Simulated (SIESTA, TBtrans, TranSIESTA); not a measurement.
# Transport through Au(111) with the stacking steps - + + -, part 2 of 4

Aim: how much does the transmission of Au(111) with the stacking steps - + + - hang on the level of theory, and what does each level cost? The current runs along the third cell vector; the first and last atoms are layers of the leads.

SIESTA 5.4.2, TranSIESTA 5.4.2 and TBtrans 5.4.2; PBE, numerical atomic orbitals (DZP), PseudoDojo norm-conserving files converted to PSML; other levels are named step by step (the session's first sound run).

So far. Step 2 (One principal layer of the lead): SIESTA lists orbital radii in bohr. The longest on the lead's atoms, 6.13 bohr, is 3.24 Å, so two such orbitals overlap up to 6.49 Å; the nearest atoms of layers two apart are 9.78 Å apart. The projectors of the pseudopotentials let the Hamiltonian reach a little farther than the overlap. Step 3 (Self-consistent junction, 0 V, case PBE, DZP): The open region is not held to a fixed charge; it ends 0.0016 electron over neutrality, which is small.

## 4. Transmission at zero bias, case PBE, DZP

This step: PBE, numerical atomic orbitals (DZP), PseudoDojo norm-conserving files converted to PSML; open system by non-equilibrium Green functions (TBtrans 5.4.2).

With the Hamiltonian fixed, the transmission follows on an energy grid along the real axis; no further self-consistency is needed.

TBT.fdf reads:

```
TS.Voltage 0 eV
%block TBT.k
  18 0 0 0.0
  0 18 0 0.0
  0 0 1 0.0
%endblock TBT.k
%block TBT.Contour.line
  from -1.02 eV to 1.02 eV
  delta 0.04 eV
  method mid-rule
%endblock TBT.Contour.line
TBT.T.Bulk true
TBT.DOS.Gf true
TBT.T.Eig 0
TBT.Elecs.Eta 0.0001 eV
%include DEV.fdf
```

The run is started by

```bash
> OMP_NUM_THREADS=1 mpirun -n 4 tbtrans TBT.fdf > dzp.tbt0.out
```

The log of the run:

```text
[set-up: chosen lines alone; mixer, timer, moment and ruler lines and repeats of a warning are left out throughout]
                           *  WELCOME TO TBtrans  *
reinit: Reading from file TBT.fdf
reinit: System Label: DEV
tbt: Number of transport k-points = 164
tbt: Electronic temperature (reference)             =  300.0000 K
tbt: No applied bias
tbt:           >> Electrodes <<
tbt: >> Left
tbt:   Chemical shift                               =    0.000000 eV
tbt:   Electronic temperature                       =  300.000000 K
tbt:   Electrode self-energy imaginary Eta          =  0.1000E-03 eV
tbt: >> Right
tbt:   Chemical shift                               =    0.000000 eV
tbt:   Electronic temperature                       =  300.000000 K
tbt:   Electrode self-energy imaginary Eta          =  0.1000E-03 eV
ts:              >> TBtrans contour <<
 Left principal cell is perfect!
 Right principal cell is perfect!
Region (10): [A]-device
  [ 4 -- 13 ]
  [ 1 -- 3 ]
  [ 4 -- 5 ]
  [ 14 -- 16 ]
  [ 12 -- 13 ]
Region (6): [TRI] device region
tbt: [memory] sum of electrode and sparse: 3.957 MB
tbt: Estimated file size of DEV.TBT.nc: 9.804 MB
[...]
Currents (ensure entire Fermi function window):
Left -> Right, V [V] / I [A]:  0.00000     V /  0.00000     A
Left -> Right, V [V] / P [W]:  0.00000     V /  0.00000     W
```

Wall time 42 s (4 MPI ranks of Arm Neoverse V2, shared host); peak memory 0.19 GiB.

Numbers from this step:

* transmission at the Fermi level: 0.7645
* open channels of the lead: 0.8053
* conductance: 0.7667 G₀
* conductance per area: 7.89e14 S/m²

One spin. Transmission against energy, zero at the Fermi level:

```csv
energy (eV),transmission
-1.000,0.608
-0.960,0.614
-0.880,0.634
-0.840,0.645
-0.800,0.658
-0.720,0.657
-0.680,0.652
-0.640,0.651
-0.560,0.650
-0.520,0.653
-0.440,0.661
-0.400,0.665
-0.360,0.667
-0.280,0.721
-0.240,0.743
-0.200,0.757
-0.120,0.756
-0.080,0.758
-0.040,0.786
0.000,0.765
0.040,0.758
0.080,0.758
0.120,0.759
0.200,0.764
0.240,0.768
0.280,0.773
0.360,0.787
0.400,0.792
0.440,0.794
0.520,0.778
0.560,0.791
0.640,0.833
0.680,0.839
0.720,0.846
0.800,0.877
0.840,0.875
0.880,0.874
0.960,0.875
1.000,0.875
```

At the mean Fermi level; k in fractions of b1, b2. Transmission by k, the first 40 of 164 rows:

| k1 | k2 | weight | t |
| --- | --- | --- | --- |
| -0.4444 | 3.44e-17 | 0.006173 | 0.9995 |
| -0.3889 | 3.08e-17 | 0.006173 | 0.9998 |
| -0.3333 | -7.27e-19 | 0.006173 | 0.9999 |
| -0.2778 | 3.47e-17 | 0.006173 | 0.9998 |
| -0.2222 | 1.72e-17 | 0.006173 | 0.9999 |
| -0.1667 | -3.63e-19 | 0.006173 | 0.9999 |
| -0.1111 | 8.59e-18 | 0.006173 | 0.9997 |
| -0.05556 | 4.30e-18 | 0.006173 | 6.57e-9 |
| 0 | 0 | 0.003086 | 8.38e-11 |
| 0.5 | -3.06e-17 | 0.003086 | 0.05045 |
| -0.4444 | 0.05556 | 0.006173 | 0.3112 |
| -0.3889 | 0.05556 | 0.006173 | 0.9999 |
| -0.3333 | 0.05556 | 0.006173 | 0.9999 |
| -0.2778 | 0.05556 | 0.006173 | 0.9998 |
| -0.2222 | 0.05556 | 0.006173 | 0.9998 |
| -0.1667 | 0.05556 | 0.006173 | 0.9999 |
| -0.1111 | 0.05556 | 0.006173 | 0.9999 |
| -0.05556 | 0.05556 | 0.006173 | 0.9993 |
| 0 | 0.05556 | 0.006173 | 6.57e-9 |
| 0.05556 | 0.05556 | 0.006173 | 6.57e-9 |
| 0.1111 | 0.05556 | 0.006173 | 0.9993 |
| 0.1667 | 0.05556 | 0.006173 | 0.9999 |
| 0.2222 | 0.05556 | 0.006173 | 0.9999 |
| 0.2778 | 0.05556 | 0.006173 | 0.9998 |
| 0.3333 | 0.05556 | 0.006173 | 0.9998 |
| 0.3889 | 0.05556 | 0.006173 | 0.9999 |
| 0.4444 | 0.05556 | 0.006173 | 0.9999 |
| 0.5 | 0.05556 | 0.006173 | 0.3116 |
| -0.4444 | 0.1111 | 0.006173 | 2.90e-15 |
| -0.3889 | 0.1111 | 0.006173 | 0.8257 |
| -0.3333 | 0.1111 | 0.006173 | 0.9999 |
| -0.2778 | 0.1111 | 0.006173 | 0.9999 |
| -0.2222 | 0.1111 | 0.006173 | 0.9996 |
| -0.1667 | 0.1111 | 0.006173 | 0.9998 |
| -0.1111 | 0.1111 | 0.006173 | 0.9999 |
| -0.05556 | 0.1111 | 0.006173 | 0.9999 |
| 0 | 0.1111 | 0.006173 | 0.9997 |
| 0.05556 | 0.1111 | 0.006173 | 0.9993 |
| 0.1111 | 0.1111 | 0.006173 | 0.9997 |
| 0.1667 | 0.1111 | 0.006173 | 0.9999 |

Mulliken DOS an atom, one spin over height of the atomic layer and energy from the Fermi level.

Values in states/eV, 22 rows by 10 columns, each cell a mean:
```
0.146 0.134 0.130 0.128 0.136 0.128 0.130 0.133 0.133 0.143
0.150 0.141 0.137 0.141 0.149 0.141 0.138 0.141 0.138 0.149
0.163 0.160 0.165 0.180 0.183 0.180 0.165 0.159 0.152 0.159
0.186 0.178 0.178 0.174 0.170 0.174 0.177 0.177 0.180 0.187
0.189 0.175 0.165 0.155 0.154 0.155 0.164 0.174 0.182 0.188
0.136 0.118 0.110 0.106 0.106 0.106 0.110 0.118 0.127 0.141
0.127 0.114 0.112 0.110 0.112 0.110 0.112 0.114 0.117 0.127
0.123 0.115 0.116 0.112 0.115 0.112 0.116 0.115 0.113 0.124
0.123 0.118 0.120 0.113 0.117 0.113 0.120 0.118 0.113 0.123
0.127 0.125 0.124 0.116 0.122 0.116 0.124 0.125 0.118 0.126
0.135 0.138 0.134 0.137 0.148 0.137 0.135 0.138 0.127 0.132
0.144 0.150 0.172 0.203 0.200 0.203 0.172 0.150 0.137 0.138
0.170 0.170 0.182 0.196 0.198 0.197 0.183 0.169 0.166 0.163
0.213 0.215 0.225 0.218 0.201 0.217 0.224 0.212 0.211 0.201
0.224 0.193 0.168 0.144 0.129 0.145 0.170 0.197 0.236 0.255
0.115 0.103 0.098 0.092 0.089 0.092 0.098 0.103 0.111 0.120
0.102 0.097 0.096 0.094 0.094 0.094 0.096 0.097 0.096 0.103
0.102 0.100 0.098 0.097 0.101 0.097 0.098 0.100 0.095 0.101
0.111 0.110 0.106 0.110 0.119 0.110 0.105 0.110 0.106 0.110
0.130 0.124 0.128 0.136 0.135 0.136 0.128 0.124 0.125 0.131
0.142 0.138 0.140 0.136 0.132 0.136 0.140 0.138 0.138 0.137
0.170 0.178 0.175 0.165 0.174 0.165 0.175 0.177 0.166 0.170
```
Columns: height of the atomic layer (Å) from 8.43 to 30.1; rows upwards: energy from the Fermi level (eV) from -1 to 1.

One spin. The open channels of the lead by energy, zero at the Fermi level:

```
energy (eV)  open channels of the lead
     -1.000                      0.669
     -0.920                      0.669
     -0.800                      0.670
     -0.720                      0.670
     -0.600                      0.676
     -0.520                      0.676
     -0.440                      0.713
     -0.320                      0.803
     -0.240                      0.824
     -0.160                      0.824
     -0.040                      0.805
      0.000                      0.805
      0.040                      0.805
      0.160                      0.805
      0.240                      0.805
      0.320                      0.805
      0.440                      0.805
      0.520                      0.805
      0.600                      0.861
      0.720                      0.879
      0.800                      0.879
      0.920                      0.879
      1.000                      0.879
```

One spin; device region. Table of density of states, device by energy, zero at the Fermi level; read off at these points:

| energy (eV) | density of states, device (states/eV) |
| --- | --- |
| -1.000 | 1.90 |
| -0.920 | 1.46 |
| -0.800 | 1.30 |
| -0.720 | 1.14 |
| -0.600 | 0.982 |
| -0.520 | 0.954 |
| -0.440 | 1.01 |
| -0.320 | 2.03 |
| -0.280 | 2.54 |
| -0.240 | 2.10 |
| -0.160 | 1.99 |
| -0.040 | 1.84 |
| 0.000 | 1.50 |
| 0.040 | 1.35 |
| 0.160 | 1.21 |
| 0.240 | 1.17 |
| 0.320 | 1.16 |
| 0.440 | 1.16 |
| 0.520 | 1.13 |
| 0.600 | 1.92 |
| 0.720 | 1.99 |
| 0.800 | 1.60 |
| 0.920 | 1.38 |
| 1.000 | 1.32 |

The conductance is 0.767 G0. By hand: With G0 = 2e²/h = 77.48 µS, G = 0.767 × 77.48 µS = 59.4 µS, a resistance of 16.8 kΩ a cell. Per area that is a resistance of 0.00127 Ω µm², or 0.0609 fΩ m² once the contact resistance of the lead's 0.8054 channels (thermal mean) is taken off.

## 5. The junction at zero bias, case basis DZ

This step: PBE, numerical atomic orbitals (DZ), PseudoDojo norm-conserving files converted to PSML; open system by non-equilibrium Green functions (TranSIESTA 5.4.2).

Changed here: basis DZ. A smaller basis is cheaper as a rule and a larger one more complete; the conductance shows what that is worth. The electrode was run again at this level first.

DEV.fdf reads:

```
SystemLabel DEV
NumberOfAtoms 16
NumberOfSpecies 1
%block ChemicalSpeciesLabel
  1 79 Au
%endblock ChemicalSpeciesLabel
LatticeConstant 1.0 Ang
%block LatticeVectors
  2.948635 0.000000 0.000000
  1.474318 2.553593 0.000000
  0.000000 0.000000 38.520810
%endblock LatticeVectors
AtomicCoordinatesFormat Ang
%block AtomicCoordinatesAndAtomicSpecies
  0.000000 0.000000 1.203775 1
  1.474318 0.851198 3.611326 1
  2.948635 1.702395 6.018877 1
  0.000000 0.000000 8.426427 1
  1.474318 0.851198 10.833978 1
  2.948635 1.702395 13.241528 1
  1.474318 0.851198 15.649079 1
  2.948635 1.702395 18.056630 1
  0.000000 0.000000 20.464180 1
  2.948635 1.702395 22.871731 1
  0.000000 0.000000 25.279282 1
  1.474318 0.851198 27.686832 1
  2.948635 1.702395 30.094383 1
  0.000000 0.000000 32.501933 1
  1.474318 0.851198 34.909484 1
  2.948635 1.702395 37.317035 1
%endblock AtomicCoordinatesAndAtomicSpecies
XC.Functional GGA
XC.Authors PBE
PAO.BasisSize DZ
PAO.EnergyShift 0.01 Ry
PAO.SplitNorm 0.15
Mesh.Cutoff 300 Ry
ElectronicTemperature 300 K
Spin non-polarized
MaxSCFIterations 200
SCF.MustConverge true
SCF.DM.Tolerance 0.002
SCF.H.Tolerance 0.03 eV
TS.SCF.DM.Tolerance 0.0001
TS.SCF.H.Tolerance 2.205e-04 Ry
SCF.Mixer.Method Pulay
SCF.Mixer.Weight 0.05
SCF.Mixer.History 10
WriteMullikenPop 1
%block kgrid.MonkhorstPack
  10 0 0 0.0
  0 10 0 0.0
  0 0 2 0.0
%endblock kgrid.MonkhorstPack
%block TS.Elecs
  Left
  Right
%endblock TS.Elecs
%block TS.Elec.Left
  HS ELEC.TSHS
  DM-init bulk
  chemical-potential Left
  semi-inf-direction -A3
  electrode-position 1
  bulk true
  Eta 0.0001 eV
  Out-of-core true
  tbt.Out-of-core false
%endblock TS.Elec.Left
%block TS.Elec.Right
  HS ELEC.TSHS
  DM-init bulk
  chemical-potential Right
  semi-inf-direction +A3
  electrode-position end -1
  bulk true
  Eta 0.0001 eV
  Out-of-core true
  tbt.Out-of-core false
%endblock TS.Elec.Right
%block TS.ChemPots
  Left
  Right
%endblock TS.ChemPots
%block TS.ChemPot.Left
  mu V/2
  contour.eq
    begin
      C-Left
      T-Left
    end
%endblock TS.ChemPot.Left
%block TS.Contour.C-Left
  part circle
  from -130.0 eV + V/2 to -10 kT + V/2
  points 40
  method g-legendre
%endblock TS.Contour.C-Left
%block TS.Contour.T-Left
  part tail
  from prev to inf
  points 10
  method g-fermi
%endblock TS.Contour.T-Left
%block TS.ChemPot.Right
  mu -V/2
  contour.eq
    begin
      C-Right
      T-Right
    end
%endblock TS.ChemPot.Right
%block TS.Contour.C-Right
  part circle
  from -130.0 eV - V/2 to -10 kT - V/2
  points 40
  method g-legendre
%endblock TS.Contour.C-Right
%block TS.Contour.T-Right
  part tail
  from prev to inf
  points 10
  method g-fermi
%endblock TS.Contour.T-Right
TS.Elecs.Neglect.Principal true
TS.Contours.Eq.Pole 2.5 eV
%block TS.Contours.nEq
  neq
%endblock TS.Contours.nEq
%block TS.Contour.nEq.neq
  part line
  from -|V|/2 - 5 kT to |V|/2 + 5 kT
  delta 0.02 eV
  method mid-rule
%endblock TS.Contour.nEq.neq
Diag.ParallelOverK true
SaveElectrostaticPotential true
DM.UseSaveDM true
SolutionMethod transiesta
TS.Voltage 0 eV
TS.SCF.dQ.Converge false
TS.Contours.nEq.Eta 0.005 eV
```

The run is started by

```bash
> OMP_NUM_THREADS=1 mpirun -n 4 siesta DEV.fdf > dz.scf0.out
```

The log of the run:

```text
[...]
initatomlists: Number of atoms, orbitals, and projectors:     16   256   400
siesta: k-grid: Number of k-points = 116
ts: Voltage                                         =    0.0000 Volts
Attempting to read DM, EDM from TSDE file... Failed...
Attempting to read DM from file... Failed...
InitMesh: MESH = 30 x 30 x 432 = 388800
[...]
iscf     Eharris(eV)        E_KS(eV)     FreeEng(eV)     dDmax    Ef(eV) dHmax(eV)
[...]
ts-scf:   10   -71894.278006   -71894.281444   -71894.281444  0.001154 -1.664959  0.081511
[...]
ts-scf:   12   -71894.283172   -71894.282724   -71894.282724  0.000143 -1.664959  0.005535
ts-q:   190.105    57.099    -0.104    57.099    -0.103 -0.349E-02
ts-scf:   13   -71894.282988   -71894.282813   -71894.282813  0.000081 -1.664959  0.000398
[...]
SCF Convergence by DM+H criterion
max |DM_out - DM_in|         :     0.0000810115
max |H_out - H_in|      (eV) :     0.0003982149
     Q(TS) - Q(dev)          :    -0.0034876934
SCF cycle converged after 13 iterations
Total charge                  [Q]  :    303.99651
Excess charge                [dQ]  : -3.48769E-03
siesta:         Total =  -64478.348813
siesta:         Fermi =      -1.664959
Job completed
```

It took 60 s on 4 MPI ranks; peak memory 0.77 GiB.

The open region is not held to a fixed charge; it ends 0.0035 electron under neutrality, which is small.

## 6. Transmission at zero bias, case basis DZ

This step: PBE, numerical atomic orbitals (DZ), PseudoDojo norm-conserving files converted to PSML; open system by non-equilibrium Green functions (TBtrans 5.4.2).

TBT.fdf is that of step 4.

The run is started by

```bash
> OMP_NUM_THREADS=1 mpirun -n 4 tbtrans TBT.fdf > dz.tbt0.out
```

The log of the run:

```text
[set-up: chosen lines alone; mixer, timer, moment and ruler lines and repeats of a warning are left out throughout]
                           *  WELCOME TO TBtrans  *
reinit: Reading from file TBT.fdf
reinit: System Label: DEV
tbt: Number of transport k-points = 164
tbt: Electronic temperature (reference)             =  300.0000 K
tbt: No applied bias
tbt:           >> Electrodes <<
tbt: >> Left
tbt:   Chemical shift                               =    0.000000 eV
tbt:   Electronic temperature                       =  300.000000 K
[...]
tbt:   Electronic temperature                       =  300.000000 K
tbt:   Electrode self-energy imaginary Eta          =  0.1000E-03 eV
ts:              >> TBtrans contour <<
 Left principal cell is perfect!
 Right principal cell is perfect!
Region (10): [A]-device
  [ 4 -- 13 ]
  [ 1 -- 3 ]
  [ 4 -- 5 ]
  [ 14 -- 16 ]
  [ 12 -- 13 ]
Region (6): [TRI] device region
tbt: [memory] sum of electrode and sparse: 2.335 MB
tbt: Estimated file size of DEV.TBT.nc: 8.272 MB
[...]
Currents (ensure entire Fermi function window):
Left -> Right, V [V] / I [A]:  0.00000     V /  0.00000     A
Left -> Right, V [V] / P [W]:  0.00000     V /  0.00000     W
```

Wall time 30 s (4 MPI ranks); peak memory 0.18 GiB.

One spin. The transmission by energy, zero at the Fermi level:

energy (eV), transmission and a bar from the least value:
```
   -1.000      0.651 
   -0.960      0.651 
   -0.880      0.651 
   -0.840      0.651 
   -0.800      0.651 
   -0.720      0.651 
   -0.680      0.651 
   -0.640      0.657 #
   -0.560      0.712 #######
   -0.520      0.735 ##########
   -0.440      0.742 ###########
   -0.400      0.741 ###########
   -0.360      0.742 ###########
   -0.280      0.776 ##############
   -0.240      0.778 ###############
   -0.200      0.779 ###############
   -0.120      0.779 ###############
   -0.080      0.780 ###############
   -0.040      0.780 ###############
    0.000      0.780 ###############
    0.040      0.780 ###############
    0.080      0.780 ###############
    0.120      0.781 ###############
    0.200      0.788 ################
    0.240      0.832 #####################
    0.280      0.849 #######################
    0.360      0.870 #########################
    0.400      0.872 ##########################
    0.440      0.873 ##########################
    0.520      0.878 ##########################
    0.560      0.891 ############################
    0.640      0.907 ##############################
    0.680      0.908 ##############################
    0.720      0.909 ##############################
    0.800      0.909 ##############################
    0.840      0.909 ##############################
    0.880      0.909 ##############################
    0.960      0.910 ##############################
    1.000      0.910 ##############################
```

The conductance is 0.780 G0, 1.7 % over that of the case PBE, DZP. Per area that is a resistance of 0.00125 Ω µm².

## 7. The junction at zero bias, case functional LDA

This step: LDA, numerical atomic orbitals (DZP), PseudoDojo norm-conserving files converted to PSML; open system by non-equilibrium Green functions (TranSIESTA 5.4.2).

Changed here: functional LDA. The functional moves the levels of the channel against the Fermi level. The electrode was run again at this level first.

Edit DEV.fdf of step 5 so:

```diff
@@ -31,5 +31,5 @@
 %endblock AtomicCoordinatesAndAtomicSpecies
-XC.Functional GGA
-XC.Authors PBE
-PAO.BasisSize DZ
+XC.Functional LDA
+XC.Authors PW92
+PAO.BasisSize DZP
 PAO.EnergyShift 0.01 Ry
```

The run is started by

```bash
> OMP_NUM_THREADS=1 mpirun -n 4 siesta DEV.fdf > lda.scf0.out
```

The log of the run:

```text
[...]
initatomlists: Number of atoms, orbitals, and projectors:     16   304   400
siesta: k-grid: Number of k-points = 116
ts: Voltage                                         =    0.0000 Volts
Attempting to read DM, EDM from TSDE file... Failed...
Attempting to read DM from file... Failed...
InitMesh: MESH = 30 x 30 x 432 = 388800
[...]
iscf     Eharris(eV)        E_KS(eV)     FreeEng(eV)     dDmax    Ef(eV) dHmax(eV)
[...]
ts-scf:    9   -71499.523849   -71499.528499   -71499.528499  0.000288 -3.300657  0.008851
[...]
ts-scf:   11   -71499.530798   -71499.529433   -71499.529433  0.000198 -3.300657  0.002266
ts-q:   189.562    56.565     0.437    56.565     0.437  0.134E-02
ts-scf:   12   -71499.529674   -71499.529562   -71499.529562  0.000017 -3.300657  0.001761
[...]
SCF Convergence by DM+H criterion
max |DM_out - DM_in|         :     0.0000166651
max |H_out - H_in|      (eV) :     0.0017609825
     Q(TS) - Q(dev)          :     0.0013444304
SCF cycle converged after 12 iterations
Total charge                  [Q]  :    304.00134
Excess charge                [dQ]  :  1.34443E-03
siesta:         Total =  -64221.180761
siesta:         Fermi =      -3.300657
Job completed
```

Wall time 1.8 min (4 MPI ranks); peak memory 0.85 GiB.

The open region is not held to a fixed charge; it ends 0.0013 electron over neutrality, which is small.

[end of part 2 of 4]

[Logs are printed without paths, hosts, clocks, repeated set-up lines and the standing remarks that a program may print on its own settings, such as how far it seeks lower states.]

[Hosts, paths, dates, database ids (printed as entryN), source tags and the programs' standing remarks are cut or masked in the printed files.]

[The hand estimate by Mott's formula is printed only where it lies within 25 % of the full integral.]
